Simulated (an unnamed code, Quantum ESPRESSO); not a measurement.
# Y(0001), 4 layers, one monolayer of Na on hcp sites: vacuum level and surface dipole, part 2 of 6

Aim: the work function of each face of Y(0001), 4 layers, one monolayer of Na on hcp sites, and how it moves with functional, pseudopotentials and boundary condition.

Quantum ESPRESSO 7.5; plane-wave DFT, PBE, GBRV ultrasoft pseudopotentials; geometry and cross-check by the unnamed code with PAW datasets.

So far. Step 2 (Relaxation with the unnamed code): The relaxation lowers the energy by 3 meV an atom. Held were the atoms numbered 1 and 2; the forces quoted are those on the free ones.

## 3. Self-consistent run

The two faces differ, so the slab has a dipole. tefield with eamp = 0 and dipfield cancel the false field of the periodic images; the ramp (emaxpos, eopreg) must lie in the vacuum. pw.x drops all symmetry for this, which costs k-points.

Level of this step: plane-wave DFT, PBE, GBRV ultrasoft pseudopotentials (Quantum ESPRESSO 7.5).

The input, scf.in:

```
&control
  prefix = 'scf'
  outdir = './out'
  pseudo_dir = './pseudo'
  calculation = 'scf'
  tprnfor = .true.
  tefield = .true.
  dipfield = .true.
/
&system
  ibrav = 0
  nat = 5
  ntyp = 2
  ecutwfc = 40
  ecutrho = 200
  occupations = 'smearing'
  smearing = 'mv'
  degauss = 0.02
  edir = 3
  emaxpos = 0.97
  eopreg = 0.04
  eamp = 0.0
/
&electrons
  conv_thr = 1e-07
  mixing_beta = 0.4
  electron_maxstep = 120
  mixing_mode = 'local-TF'
/
ATOMIC_SPECIES
  Y   88.9058  y_pbe_v1.4.uspp.F.UPF
  Na  22.9898  na_pbe_v1.5.uspp.F.UPF
CELL_PARAMETERS angstrom
  3.64999999999238 0.00000000000000 0.00000000000000
  1.82499999999619 3.16099272380660 0.00000000000000
  0.00000000000000 0.00000000000000 27.60122500000000
ATOMIC_POSITIONS crystal
  Y   0.666666666667 0.666666666667 0.300711290900
  Y   -0.000000000000 -0.000000000000 0.404586209500
  Y   0.666666666667 0.666666666667 0.509317802214
  Y   -0.000000000000 -0.000000000000 0.610541082307
  Na  0.666666666667 0.666666666667 0.718572576377
K_POINTS automatic
  6 6 1 0 0 0
```

Launch:

```
> OMP_NUM_THREADS=1 mpirun -n 4 pw.x -nk 2 -in scf.in > scf.out
```

The log of the run:

```text
Program PWSCF v.7.5 starts
[citation notice left out]

     Parallel version (MPI & OpenMP), running on       4 processor cores
     Number of MPI processes:                 4
     Threads/MPI process:                     1

     MPI processes distributed on     1 nodes
[...]
Current dimensions of program PWSCF are:
     Max number of different atomic species (ntypx) = 10
     Max number of k-points (npk) =  40000
     Max angular momentum in pseudopotentials (lmaxx) =  4
     Presently no symmetry can be used with electric field

     K-points division:     npool     =       2
     R & G space division:  proc/nbgrp/npool/nimage =       2
     Subspace diagonalization in iterative solution of the eigenvalue problem:
     a serial algorithm will be used

     Parallelization info
     --------------------
     sticks:   dense  smooth     PW     G-vecs:    dense   smooth      PW
     Min         324     258     81                51274    36607    6489
     Max         325     259     82                51309    36612    6498
     Sum         649     517    163               102583    73219   12987

     Using Slab Decomposition

     bravais-lattice index     =            0
     lattice parameter (alat)  =       6.8975  a.u.
     unit-cell volume          =    2149.0243 (a.u.)^3
     number of atoms/cell      =            5
     number of atomic types    =            2
     number of electrons       =        53.00
     number of Kohn-Sham states=           32
     kinetic-energy cutoff     =      40.0000  Ry
     charge density cutoff     =     200.0000  Ry
     scf convergence threshold =      1.0E-07
     mixing beta               =       0.4000
     number of iterations used =            8  local-TF  mixing
     Exchange-correlation=  SLA  PW   PBX  PBC
                           (   1   4   3   4   0   0   0)

     celldm(1)=   6.897500  celldm(2)=   0.000000  celldm(3)=   0.000000
     celldm(4)=   0.000000  celldm(5)=   0.000000  celldm(6)=   0.000000

     crystal axes: (cart. coord. in units of alat)
               a(1) = (   1.000000   0.000000   0.000000 )
               a(2) = (   0.500000   0.866025   0.000000 )
               a(3) = (   0.000000   0.000000   7.561979 )

     reciprocal axes: (cart. coord. in units 2 pi/alat)
               b(1) = (  1.000000 -0.577350  0.000000 )
               b(2) = (  0.000000  1.154701  0.000000 )
               b(3) = (  0.000000  0.000000  0.132241 )

     PseudoPot. # 1 for Y  read from file:
     ./pseudo/y_pbe_v1.4.uspp.F.UPF
     Pseudo is Ultrasoft + core correction, Zval = 11.0
     Generated by new atomic code, or converted to UPF format
     Using radial grid of  885 points,  6 beta functions with:
                l(1) =   0
                l(2) =   0
                l(3) =   1
                l(4) =   1
                l(5) =   2
                l(6) =   2
     Q(r) pseudized with  8 coefficients,  rinner =    1.200   1.200   1.200
                                                       1.200   1.200

     PseudoPot. # 2 for Na read from file:
     ./pseudo/na_pbe_v1.5.uspp.F.UPF
     Pseudo is Ultrasoft, Zval =  9.0
     Generated by new atomic code, or converted to UPF format
     Using radial grid of  819 points,  5 beta functions with:
                l(1) =   0
                l(2) =   0
                l(3) =   1
                l(4) =   1
                l(5) =   2
     Q(r) pseudized with  8 coefficients,  rinner =    1.250   1.250   1.250
                                                       1.250   1.250

     atomic species   valence    mass     pseudopotential
     Y                11.00    88.90580     Y ( 1.00)
     Na                9.00    22.98980     Na( 1.00)

     No symmetry found

   Cartesian axes

     site n.     atom                  positions (alat units)
         1        Y      tau(   1) = (   1.0000000   0.5773503   2.2739726  )
         2        Y      tau(   2) = (   0.0000000   0.0000000   3.0594726  )
         3        Y      tau(   3) = (   1.0000000   0.5773503   3.8514508  )
         4        Y      tau(   4) = (   0.0000000   0.0000000   4.6168991  )
         5        Na     tau(   5) = (   1.0000000   0.5773503   5.4338311  )

     number of k points=    20  Marzari-Vanderbilt smearing, width (Ry)=  0.0200
                       cart. coord. in units 2pi/alat
        k(    1) = (   0.0000000   0.0000000   0.0000000), wk =   0.0555556
        k(    2) = (   0.0000000   0.1924501   0.0000000), wk =   0.1111111
        k(    3) = (   0.0000000   0.3849002   0.0000000), wk =   0.1111111
        k(    4) = (   0.0000000  -0.5773503   0.0000000), wk =   0.0555556
        k(    5) = (   0.1666667  -0.0962250   0.0000000), wk =   0.1111111
        k(    6) = (   0.1666667   0.0962250   0.0000000), wk =   0.1111111
        k(    7) = (   0.1666667   0.2886751   0.0000000), wk =   0.1111111
        k(    8) = (   0.1666667  -0.6735753   0.0000000), wk =   0.1111111
        k(    9) = (   0.1666667  -0.4811252   0.0000000), wk =   0.1111111
        k(   10) = (   0.1666667  -0.2886751   0.0000000), wk =   0.1111111
[...]
k(   20) = (  -0.5000000  -0.2886751   0.0000000), wk =   0.0555556

     Dense  grid:   102583 G-vectors     FFT dimensions: (  32,  32, 240)

     Smooth grid:    73219 G-vectors     FFT dimensions: (  27,  27, 216)

     Initial potential from superposition of free atoms

     starting charge      52.9758, renormalised to      53.0000

     negative rho (up, down):  4.037E-04 0.000E+00

     Adding external electric field

     Computed dipole along edir(3) :
        Dipole                0.0299 Ry au,          0.0761 Debye
        Dipole field          0.0002 Ry au,

        Potential amp.       -0.0175 Ry
        Total length         50.0724 bohr

     Starting wfcs are   57 randomized atomic wfcs

     Self-consistent Calculation

     iteration #  1     ecut=    40.00 Ry     beta= 0.40
     Davidson diagonalization with overlap
     ethr =  1.00E-02,  avg # of iterations =  2.0

     negative rho (up, down):  5.282E-07 0.000E+00

     Adding external electric field

     Computed dipole along edir(3) :
        Dipole                0.0282 Ry au,          0.0717 Debye
        Dipole field          0.0002 Ry au,

        Potential amp.       -0.0165 Ry
[...]
Dipole                0.1670 Ry au,          0.4245 Debye
[...]
total energy              =    -466.53417991 Ry
     estimated scf accuracy    <       0.00716837 Ry

     iteration # 14     ecut=    40.00 Ry     beta= 0.40
[...]
Dipole                0.1119 Ry au,          0.2845 Debye
[...]
total energy              =    -466.53450115 Ry
     estimated scf accuracy    <       0.00281592 Ry

[...]
iteration # 18     ecut=    40.00 Ry     beta= 0.40
[...]
negative rho (up, down):  7.624E-05 0.000E+00

[...]
Dipole                0.1041 Ry au,          0.2647 Debye
[...]
total energy              =    -466.53439345 Ry
     estimated scf accuracy    <       0.00023909 Ry

     iteration # 19     ecut=    40.00 Ry     beta= 0.40
[...]
negative rho (up, down):  6.747E-05 0.000E+00

[...]
Dipole                0.1090 Ry au,          0.2770 Debye
[...]
total energy              =    -466.53438978 Ry
     estimated scf accuracy    <       0.00241073 Ry

     iteration # 20     ecut=    40.00 Ry     beta= 0.40
[...]
negative rho (up, down):  4.312E-05 0.000E+00

[...]
Dipole                0.1127 Ry au,          0.2865 Debye
[...]
total energy              =    -466.53442678 Ry
     estimated scf accuracy    <       0.00007564 Ry

     iteration # 21     ecut=    40.00 Ry     beta= 0.40
[...]
negative rho (up, down):  9.602E-05 0.000E+00

[...]
Dipole                0.1139 Ry au,          0.2896 Debye
[...]
total energy              =    -466.53443454 Ry
     estimated scf accuracy    <       0.00000549 Ry

     iteration # 22     ecut=    40.00 Ry     beta= 0.40
[...]
negative rho (up, down):  8.961E-05 0.000E+00

[...]
Dipole                0.1138 Ry au,          0.2893 Debye
[...]
total energy              =    -466.53443580 Ry
     estimated scf accuracy    <       0.00000643 Ry

     iteration # 23     ecut=    40.00 Ry     beta= 0.40
[...]
negative rho (up, down):  1.459E-04 0.000E+00

[...]
Dipole                0.1135 Ry au,          0.2885 Debye
[...]
total energy              =    -466.53443568 Ry
     estimated scf accuracy    <       0.00000169 Ry

     iteration # 24     ecut=    40.00 Ry     beta= 0.40
[...]
negative rho (up, down):  1.543E-04 0.000E+00

[...]
Dipole                0.1138 Ry au,          0.2892 Debye
[...]
total energy              =    -466.53443582 Ry
     estimated scf accuracy    <       0.00000056 Ry

     iteration # 25     ecut=    40.00 Ry     beta= 0.40
[...]
negative rho (up, down):  1.648E-04 0.000E+00

[...]
Dipole                0.1148 Ry au,          0.2917 Debye
[...]
End of self-consistent calculation

          k = 0.0000 0.0000 0.0000 (  9063 PWs)   bands (ev):

   -50.0568 -40.2915 -40.0470 -39.7589 -39.7044 -21.9957 -21.9591 -21.9591
   -20.3690 -20.1474 -20.0609 -20.0609 -19.8375 -19.8359 -19.8359 -19.5755
   -19.5615 -19.5615 -19.5088 -19.5088  -1.5565  -0.9946  -0.1842   0.6278
     1.1400   3.0232   3.2425   3.6091   4.0342   4.4258   4.4261   4.5446

          k = 0.0000 0.1925 0.0000 (  9124 PWs)   bands (ev):

   -50.0564 -40.2830 -40.0382 -39.7494 -39.6972 -21.9944 -21.9680 -21.9612
   -20.3511 -20.1561 -20.1249 -20.0823 -19.9378 -19.8581 -19.8240 -19.6612
   -19.5884 -19.5857 -19.5679 -19.5261  -1.0037  -0.4695   0.2973   1.0917
     1.5978   2.9948   3.1779   3.3455   3.7628   3.8368   3.9787   4.3017

          k = 0.0000 0.3849 0.0000 (  9184 PWs)   bands (ev):

   -50.0555 -40.2660 -40.0206 -39.7301 -39.6832 -21.9918 -21.9856 -21.9655
   -20.3387 -20.3145 -20.1278 -20.1249 -20.0804 -19.9021 -19.8585 -19.8173
   -19.6898 -19.6328 -19.5935 -19.5616   0.3182   0.7054   1.2383   1.8014
     2.2146   2.5363   2.8192   3.0360   3.2388   3.6444   3.9985   4.2207

          k = 0.0000-0.5774 0.0000 (  9186 PWs)   bands (ev):

   -50.0551 -40.2575 -40.0118 -39.7203 -39.6762 -21.9944 -21.9904 -21.9676
   -20.4228 -20.3036 -20.2103 -20.1459 -20.0823 -19.9239 -19.9166 -19.8691
   -19.6928 -19.6557 -19.6180 -19.5795   1.1894   1.2757   1.4991   1.6477
     2.2527   2.5817   2.7470   2.9874   3.4220   3.8837   4.1878   4.3330

          k = 0.1667-0.0962 0.0000 (  9124 PWs)   bands (ev):

   -50.0564 -40.2830 -40.0382 -39.7494 -39.6972 -21.9944 -21.9680 -21.9612
   -20.3511 -20.1561 -20.1249 -20.0823 -19.9378 -19.8581 -19.8240 -19.6612
   -19.5884 -19.5857 -19.5679 -19.5261  -1.0037  -0.4695   0.2973   1.0917
     1.5978   2.9948   3.1779   3.3455   3.7628   3.8368   3.9787   4.3017

          k = 0.1667 0.0962 0.0000 (  9124 PWs)   bands (ev):

   -50.0564 -40.2830 -40.0382 -39.7494 -39.6972 -21.9944 -21.9680 -21.9612
   -20.3511 -20.1561 -20.1249 -20.0823 -19.9378 -19.8581 -19.8240 -19.6612
   -19.5884 -19.5857 -19.5679 -19.5261  -1.0037  -0.4695   0.2973   1.0917
     1.5978   2.9948   3.1779   3.3455   3.7628   3.8368   3.9787   4.3017

[...]
the Fermi energy is     2.8815 ev

!    total energy              =    -466.53443579 Ry
     estimated scf accuracy    <       0.00000006 Ry
     smearing contrib. (-TS)   =      -0.00321754 Ry
     internal energy E=F+TS    =    -466.53121825 Ry

     The total energy is F=E-TS. E is the sum of the following terms:
     one-electron contribution =   -2014.73930098 Ry
     hartree contribution      =    1007.99322918 Ry
     xc contribution           =    -123.54110095 Ry
     ewald contribution        =     663.75587748 Ry
     electric field correction =       0.00007702 Ry

     convergence has been achieved in  25 iterations

     negative rho (up, down):  1.648E-04 0.000E+00

     Forces acting on atoms (cartesian axes, Ry/au):

     atom    1 type  1   force =     0.00000009    0.00000299    0.00638048
     atom    2 type  1   force =     0.00000201   -0.00000149   -0.00566442
     atom    3 type  1   force =    -0.00000389    0.00000094   -0.00002945
     atom    4 type  1   force =     0.00000248   -0.00000366   -0.00075183
     atom    5 type  2   force =    -0.00000068    0.00000121    0.00006522

     Total force =     0.008565     Total SCF correction =     0.000680

[...]
=------------------------------------------------------------------------------=
   JOB DONE.
=------------------------------------------------------------------------------=
[key lines of the parts left out:]
Dipole field          0.0007 Ry au,
```

This step gave:

- free energy: -6347.5244 eV
- Fermi energy: 2.881 eV
- dipole along the normal: 0.06073 e·Å

The run needed 25 iterations to bring the estimated error under 1e-07 Ry; the largest force on any atom, held or free, is 0.16 eV/Å.

## 4. Potential by pp.x

plot_num = 11 writes the bare and Hartree potential. It leaves out exchange and correlation, which fade slowly, so it flattens close to the surface.

The input, pot.in:

```
&inputpp
  prefix = 'scf'
  outdir = './out'
  filplot = 'pot.dat'
  plot_num = 11
/
```

Launch:

```
> OMP_NUM_THREADS=1 mpirun -n 4 pp.x -in pot.in > pot.out
```

The log of the run:

```text
[banner, memory and clock lines left out]
Program POST-PROC v.7.5 starts

          URL

     ./out/scf.save/

     IMPORTANT: XC functional enforced from input :
     Exchange-correlation= PBE
                           (   1   4   3   4   0   0   0)
     Any further DFT definition will be discarded
     Please, verify this is what you really want

     negative rho (up, down):  1.648E-04 0.000E+00

     Adding external electric field

     Computed dipole along edir(3) :
        Dipole                0.1148 Ry au,          0.2917 Debye
        Dipole field          0.0007 Ry au,

        Potential amp.       -0.0672 Ry
        Total length         50.0724 bohr

     Calling punch_plot, plot_num =  11

     Adding external electric field

     Computed dipole along edir(3) :
        Dipole                0.1148 Ry au,          0.2917 Debye
        Dipole field          0.0007 Ry au,

        Potential amp.       -0.0672 Ry
        Total length         50.0724 bohr

     Writing data to file  pot.dat
     Message from routine chdens:
     namelist plot not found or invalid, exiting
```

Numbers from this step:

- work function of the upper face: 2.354 eV
- slope of the potential above: 0.001860 eV/Å
- upper vacuum line continued to the top atoms, over the Fermi level: 2.344 eV
- work function of the lower face: 3.306 eV
- slope of the potential below: -0.001890 eV/Å
- lower vacuum line continued to the bottom atoms, over the Fermi level: 3.295 eV

The potential energy, planar mean oscillates, so the rows of the table below give means over windows of 2.88 Å about each position, cut where the curve ends. Its maxima inside the range that stand out by 2 % of the span (Å: eV): 9.8: 0.944, 12.7: 0.791, 15.4: 0.580, 19.8: 25.6. Its minima: 8.3: -20.4, 11.2: -20.0, 14.0: -20.0, 16.9: -20.1, 20.6: -0.0956.

Electrostatic potential energy of an electron, with the sawtooth; zero at the Fermi level. Potential energy, planar mean against z; means over each step:

z (Å), potential energy, planar mean (eV) and a bar from the least value:
```
     1.44        3.3 #########################
     4.32        3.3 #########################
     7.20       -5.3 ######
    10.08       -7.3 #
    12.96       -7.3 #
    15.84       -7.9 
    18.72        5.4 ##############################
    21.60        2.5 #######################
    24.48        2.3 #######################
    27.36        2.5 #######################
```

Electrostatic potential energy in the ca plane at fractional y = 0.667, with atoms of Y and Na within 0.2 Å of it. With pseudopotentials it is smooth inside the atoms' cores, unlike the true potential.

Ten even steps from '0' (-44 eV) to '9' (6 eV), each cell a mean:
```
88888888754468888888889888888889999999999999
98888887500037888888899889998888999999999999
99999987200016899999999889999888999999999999
99999987200015899999999899999888999999999999
98888887400037889888899889998888999999999999
88888888753468888888889888888889999999999999
87778888877788888777889988888899999999999999
87667889888889887666788999888999999999999999
87667889888889887666788999888999999999999999
87778888887788888777888988888899999999999999
```
Columns run along c (16.0 Å, from fractional 0.37 to 0.95 of the cell; values clipped at the 3rd and 97th percentile), rows up along a (3.6 Å). Atoms in or near the plane, at fractional coordinates: Y at (0.51, 0.67), Na at (0.72, 0.67).

The vacuum is flat to 1.9 meV/Å, so its level is well defined. Inside the slab the curve depends on the local part of the pseudopotentials; only the vacuum level has a meaning of its own.

## 5. Macroscopic average

A running mean over one period damps the atomic wiggles and leaves the mean of this pseudopotential's potential.

The input, avg.in:

```
1
pot.dat
1.0
385
3
5.4179865288
```

Launch:

```
> OMP_NUM_THREADS=1 average.x < avg.in > avg.out
```

The log of the run:

```text
[banner, memory and clock lines left out]
Program AVERAGE v.7.5 starts

          URL

     Reading header from file  pot.dat
     Reading data from file  pot.dat
     Output written to file avg.dat

[...]
```

The potential energy (planar mean) oscillates, so the rows of the table below give means over windows of 2.87 Å about each position, cut where the curve ends. Its maxima inside the range that stand out by 2 % of the span (Å: eV): 9.8: 0.957, 12.6: 0.803, 15.5: 0.591, 19.9: 25.7. Its minima: 8.3: -20.4, 11.2: -20.0, 14.1: -20.0, 16.8: -20.2, 20.6: -0.142.

Electrostatic potential energy of an electron, with the sawtooth; zero at the Fermi level; window 2.8671 Å. Potential energy against z; means over each step:

```csv
z (Å),planar mean (eV),running mean (eV)
1.44,3.30,3.23
4.30,3.26,3.17
7.17,-5.13,-3.80
10.04,-7.33,-7.38
12.91,-7.26,-7.32
15.78,-7.87,-7.68
18.65,4.75,1.95
21.52,2.85,4.35
24.39,2.35,2.34
27.26,2.50,2.62
```

Where the running mean is not flat inside, average.x's window, rounded to the grid, doesn't match the spacings there.

(Part 2 of 6 ends here.)

[Logs are printed without paths, hosts, clocks, repeated set-up lines and the standing remarks that a program may print on its own settings, such as how far it seeks lower states.]

[Hosts, paths, dates, database ids (printed as entryN), source tags and the programs' standing remarks are cut or masked in the printed files.]

[Maps of the electrostatic potential energy from the unnamed code leave out the sawtooth potential of an applied field or a dipole correction, so their vacuum need not be flat; planar profiles and work functions include it.]
